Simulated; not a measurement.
# Simulated STM of 2 layers of PbS on Ag(100), part 2 of 2

Aim: Tersoff-Hamann images and vacuum spectra of 2 layers of PbS on Ag(100).

Plane-wave DFT, PBE-D3(BJ), built-in PAW (the session's first sound run).

So far, work function, upper face (eV): step 2 (relaxation) 3.62; step 3 (band densities for the images) 3.59.

### Step 4. Another functional: hamiltonian.xc = "r2scan"

This step: plane-wave DFT, r2SCAN, built-in PAW; Tersoff-Hamann images, but for the change named below.

The geometry is kept and the functional is r2SCAN; other changes against the main runs: but for the change named below files, cutoff 420 → 500 and no dispersion term, which doesn't act on the electrons.

Contents of input.yaml:

```yaml
crystal:
  lattice:
    - [4.20021428, 0.0, 0.0]
    - [0.0, 4.20021428, 0.0]
    - [0.0, 0.0, 28.705]
  atoms:
    - { symbol: Ag, position: [0.0, 0.5, 0.2961156593] }
    - { symbol: Ag, position: [0.5, 0.0, 0.2961156593] }
    - { symbol: Ag, position: [0.0, 0.0, 0.3673576032] }
    - { symbol: Ag, position: [0.5, 0.5, 0.3673576032] }
    - { symbol: Ag, position: [0.0, 0.5, 0.4359884398] }
    - { symbol: Ag, position: [0.5, 0.0, 0.4359884398] }
    - { symbol: Ag, position: [0.0, 0.0, 0.5004561935] }
    - { symbol: Ag, position: [0.5, 0.5, 0.5080238236] }
    - { symbol: S, position: [0.5, 0.5, 0.6025080051] }
    - { symbol: Pb, position: [0.0, 0.0, 0.6000450004] }
    - { symbol: S, position: [0.0, 0.0, 0.6957966885] }
    - { symbol: Pb, position: [0.5, 0.5, 0.6987527625] }
kpoints:
  mp_grid: { grid: [14, 14, 1] }
hamiltonian:
  xc: r2scan
scf:
  occupations: { method: fermi_dirac, width: 0.05 }
  convergence: { dr2_threshold: 1.0e-09 }
  n_extra_bands: 25
efield:
  axis: 3
  dipole_correction: true
  ramp_position: 0.97
  ramp_width: 0.06
output:
  band_densities: [{ e_range: [-0.4, 0] }, { e_range: [0, 0.4] }]
  write_potential: true
  write_density: true
  volumetric_format: npy
```

Launch:

```bash
dft run input.yaml --threads 4 --pin off --max-ram 12288MiB --backend cpu --events-out ev --progress --plain --runs-dir out
```

It took 6.9 min on 4 threads of Arm Neoverse N1, shared host; peak memory 4.2 GiB.

Numbers from this step:

| Quantity | Value |
| --- | --- |
| energy at zero smearing | -86485.5298 eV |
| work function, upper face | 3.549 eV |
| work function, lower face | 4.121 eV |
| dipole along the normal | 0.05579 e·Å |
| decay constant at -0.4 V | 1.170 Å⁻¹ |
| decay constant at +0.4 V | 0.9223 Å⁻¹ |
| step between the vacuum levels | -0.5723 eV |

Tip height over the top atom over a1 and a2. Constant current at the density 9.810e-05 e/Å^3, sample bias -0.4 V.

Values in Å, 16 rows by 16 columns:
```
2.55 2.54 2.51 2.47 2.41 2.36 2.31 2.28 2.27 2.28 2.31 2.36 2.41 2.47 2.51 2.54
2.52 2.51 2.49 2.46 2.42 2.39 2.37 2.36 2.36 2.36 2.37 2.39 2.42 2.46 2.49 2.51
2.47 2.47 2.46 2.44 2.44 2.44 2.45 2.46 2.46 2.46 2.45 2.44 2.44 2.44 2.46 2.47
2.41 2.41 2.42 2.44 2.47 2.50 2.54 2.56 2.57 2.56 2.54 2.50 2.47 2.44 2.42 2.41
2.35 2.36 2.39 2.44 2.50 2.56 2.61 2.64 2.65 2.64 2.61 2.56 2.50 2.44 2.39 2.36
2.29 2.31 2.37 2.45 2.54 2.61 2.67 2.70 2.71 2.70 2.67 2.61 2.54 2.45 2.37 2.31
2.25 2.28 2.36 2.46 2.56 2.64 2.70 2.74 2.75 2.74 2.70 2.64 2.56 2.46 2.36 2.28
2.23 2.27 2.36 2.46 2.57 2.65 2.71 2.75 2.76 2.75 2.71 2.65 2.57 2.46 2.36 2.27
2.25 2.28 2.36 2.46 2.56 2.64 2.70 2.74 2.75 2.74 2.70 2.64 2.56 2.46 2.36 2.28
2.29 2.31 2.37 2.45 2.54 2.61 2.67 2.70 2.71 2.70 2.67 2.61 2.54 2.45 2.37 2.31
2.35 2.36 2.39 2.44 2.50 2.56 2.61 2.64 2.65 2.64 2.61 2.56 2.50 2.44 2.39 2.36
2.41 2.41 2.42 2.44 2.47 2.50 2.54 2.56 2.57 2.56 2.54 2.50 2.47 2.44 2.42 2.41
2.47 2.47 2.46 2.44 2.44 2.44 2.45 2.46 2.46 2.46 2.45 2.44 2.44 2.44 2.46 2.47
2.52 2.51 2.49 2.46 2.42 2.39 2.37 2.36 2.36 2.36 2.37 2.39 2.42 2.46 2.49 2.51
2.55 2.54 2.51 2.47 2.41 2.36 2.31 2.28 2.27 2.28 2.31 2.36 2.41 2.47 2.51 2.54
2.56 2.55 2.52 2.47 2.41 2.35 2.29 2.25 2.23 2.25 2.29 2.35 2.41 2.47 2.52 2.55
```
Columns: a1 from 0 to 0.938; rows upwards: a2 from 0 to 0.938.

Tip height over the top atom over a1 and a2. Constant current at the density 3.108e-04 e/Å^3, sample bias +0.4 V.

Ten even steps from '_' (2.31 Å) to '@' (2.79 Å):
```
______________......____________
________....::::::::::....______
______..::----======----::..____
____..::--==++******++==--::..__
____..--==**####%%####**==--..__
____::--++##%%%%@@%%%%##++--::__
__..::==**##%%@@@@@@%%##**==::..
__..::==**%%@@@@@@@@@@%%**==::..
__..::==**##%%@@@@@@%%##**==::..
____::--++##%%%%@@%%%%##++--::__
____..--==**####%%####**==--..__
____..::--==++******++==--::..__
______..::----======----::..____
________....::::::::::....______
______________......____________
________________________________
```
Columns: a1 from 0 to 0.938; rows upwards: a2 from 0 to 0.938.

The work function comes to 3.55 eV, -0.05 eV from the first level.

### Step 5. Another functional: hamiltonian.xc = "rpbe"

This step: plane-wave DFT, RPBE, built-in PAW; Tersoff-Hamann images, but for the change named below.

The geometry is kept and the functional is RPBE; other changes against the main runs: but for the change named below files and no dispersion term, which doesn't act on the electrons.

Edit input.yaml of step 4 so:

```diff
@@ -21,3 +21,3 @@
 hamiltonian:
-  xc: r2scan
+  xc: rpbe
 scf:
```

The job ended after 2.7 min (4 threads; peak memory 2.9 GiB; 10 min of CPU time).

This step gave:

```yaml
energy_at_zero_smearing: -86443.4414 eV
work_function_upper_face: 3.427 eV
work_function_lower_face: 3.983 eV
dipole_along_the_normal: 0.05413 e·Å
decay_constant_at_minus_0p4_v: 1.118 Å⁻¹
decay_constant_at_plus_0p4_v: 0.8631 Å⁻¹
step_between_the_vacuum_levels: -0.5552 eV
```

Tip height over the top atom over a1 and a2. Constant current at the density 1.165e-04 e/Å^3, sample bias -0.4 V.

Ten even steps from '0' (2.16 Å) to '9' (2.80 Å), each cell a mean:
```
555554433221100000112233445555
555554433222111111122233445555
555544433332222222223333444555
444444443344444444444334444444
444444444445555555554444444444
333333445556666766665554433333
222233455667778887776655433222
111233456677888888877665433211
001223456788899999888765432210
001124566788999999988766542110
000124567789999999998776542100
000124566788999999988766542100
001223456788999999988765432210
111233456778889998887765433211
222233455667788888776655433222
233333445566677777666554433333
333333444455556665555444433333
444444444444444444444444444444
555444433333333333333333444455
555544433222211111222233444555
555554433221100000112233445555
655554433211000000011233445555
```
Columns: a1 from 0 to 0.967; rows upwards: a2 from 0 to 0.967.

Tip height over the top atom over a1 and a2. Constant current at the density 3.837e-04 e/Å^3, sample bias +0.4 V.

Ten even steps from '_' (2.24 Å) to '@' (2.85 Å), each cell a mean:
```
..........__________________________________________........
..........____________..................____________........
......................::::::::::::::::::....................
________........::::----==============----::::........______
________....::::----====++++++++++++++====----::::....______
________..::::--====++******######******++====--::::..______
______....::--==++++**######%%%%%%######**++++==--::....____
______..::--==++++**####%%%%%%%%%%%%%%####**++++==--::..____
______..::--==++**##%%%%%%@@@@@@@@@@%%%%%%##**++==--::..____
______..::--++****##%%%%@@@@@@@@@@@@@@%%%%##****++--::..____
______..::==++**####%%@@@@@@@@@@@@@@@@@@%%####**++==::..____
______..::==++****##%%%%@@@@@@@@@@@@@@%%%%##****++==::..____
______..::--==++**##%%%%@@@@@@@@@@@@@@%%%%##**++==--::..____
______..::--==++****##%%%%%%@@@@@@%%%%%%##****++==--::..____
______....::--==++****####%%%%%%%%%%####****++==--::....____
______....::----==++++****##########****++++==----::....____
________....::::--====++++++******++++++====--::::....______
________......::::------==============------::::......______
________..........::::::::----------::::::::..........______
..........________..........................________........
..........__________________________________________........
..........__________________________________________........
```
Columns: a1 from 0 to 0.967; rows upwards: a2 from 0 to 0.967.

The work function comes to 3.43 eV, -0.17 eV from the first level.

### Step 6. Varying the input

This step: plane-wave DFT, PBE-D3(BJ), built-in PAW; Tersoff-Hamann images.

A run with a changed input: it repeats the earlier run that gave the images with kpoints.mp_grid.grid from [14, 14, 1] to [4, 4, 1]; its output block differs too.

Edit input.yaml of step 5 so:

```diff
@@ -19,5 +19,6 @@
 kpoints:
-  mp_grid: { grid: [14, 14, 1] }
+  mp_grid: { grid: [4, 4, 1] }
 hamiltonian:
-  xc: rpbe
+  xc: pbe
+  dispersion: d3bj
 scf:
```

It took 23 s on 4 threads; peak memory 1.4 GiB.

```
                                      quantity  this run  earlier run  difference
                work function, upper face (eV)     3.338        3.594       -0.26
                work function, lower face (eV)     3.991        4.187       -0.20
                 dipole along the normal (e·Å)   0.06360      0.05780      0.0058
                decay constant at -0.4 V (Å⁻¹)    0.8522        1.145       -0.29
                decay constant at +0.4 V (Å⁻¹)    0.8969       0.8982     -0.0013
corrugation at +0.4 V, setpoint from 2.5 Å (Å)    0.4492       0.5544       -0.11
```

What moves beyond 0.01 in its unit (for the dipole 0.5 % and 5e-5 e·Å, for corrugations under 0.1 Å a tenth of their size): decay constant at -0.4 V (-0.293 Å⁻¹), work function, upper face (-0.256 eV), dipole along the normal (+0.0058 e·Å), work function, lower face (-0.196 eV) and corrugation at +0.4 V, setpoint from 2.5 Å (-0.105 Å).

The change shows in the results, which are not taken further.

### Step 7. Summary of results

| Quantity | Value |
| --- | --- |
| work function | 3.59 eV |
| filled states, sample bias -0.05 V, setpoint the mean density at 2.5 Å | corrugation 0.88 Å, highest over Pb |
| filled states, sample bias -0.05 V, setpoint the mean density at 4 Å | corrugation 0.34 Å, highest over Pb |
| filled states, sample bias -0.4 V, setpoint the mean density at 2.5 Å | corrugation 0.60 Å, highest over Pb |
| filled states, sample bias -0.4 V, setpoint the mean density at 4 Å | corrugation 0.23 Å, highest over Pb |
| filled states, sample bias -1.2 V, setpoint the mean density at 2.5 Å | corrugation 0.65 Å, highest over Pb |
| filled states, sample bias -1.2 V, setpoint the mean density at 4 Å | corrugation 0.23 Å, highest over Pb |
| empty states, sample bias +0.05 V, setpoint the mean density at 4 Å | corrugation 0.40 Å, highest over S |
| empty states, sample bias +0.4 V, setpoint the mean density at 2.5 Å | corrugation 0.55 Å, highest over Pb |
| empty states, sample bias +0.4 V, setpoint the mean density at 4 Å | corrugation 0.21 Å, highest over Pb |
| empty states, sample bias +1.2 V, setpoint the mean density at 2.5 Å | corrugation 0.59 Å, highest over Pb |
| empty states, sample bias +1.2 V, setpoint the mean density at 4 Å | corrugation 0.25 Å, highest over Pb |

The bright spots lie over Pb in the filled states and over S or, by bias and height, over Pb in the empty states, with corrugations from 0.21 to 0.88 Å. Between 3 and 5 Å the density falls as exp(−2κz) with κ from 0.90 to 1.20 Å⁻¹, so the current drops by a factor of 6.0 to 11 per ångström. Windows of 0.1 eV or less hold few states of the mesh, so their images are sensitive to sampling. The Tersoff-Hamann model takes an s-wave tip and leaves out forces between tip and sample. Images nearer than 3 Å are at the edge of what it can describe. The metal is strained in the plane to fit the layer, and one registry was run. Spin-orbit coupling is left out, which matters for the bands of elements this heavy.

[Logs are printed without paths, hosts, clocks, repeated set-up lines and the standing remarks that a program may print on its own settings, such as how far it seeks lower states.]

[Hosts, paths, dates, database ids (printed as entryN), source tags and the programs' standing remarks are cut or masked in the printed files.]
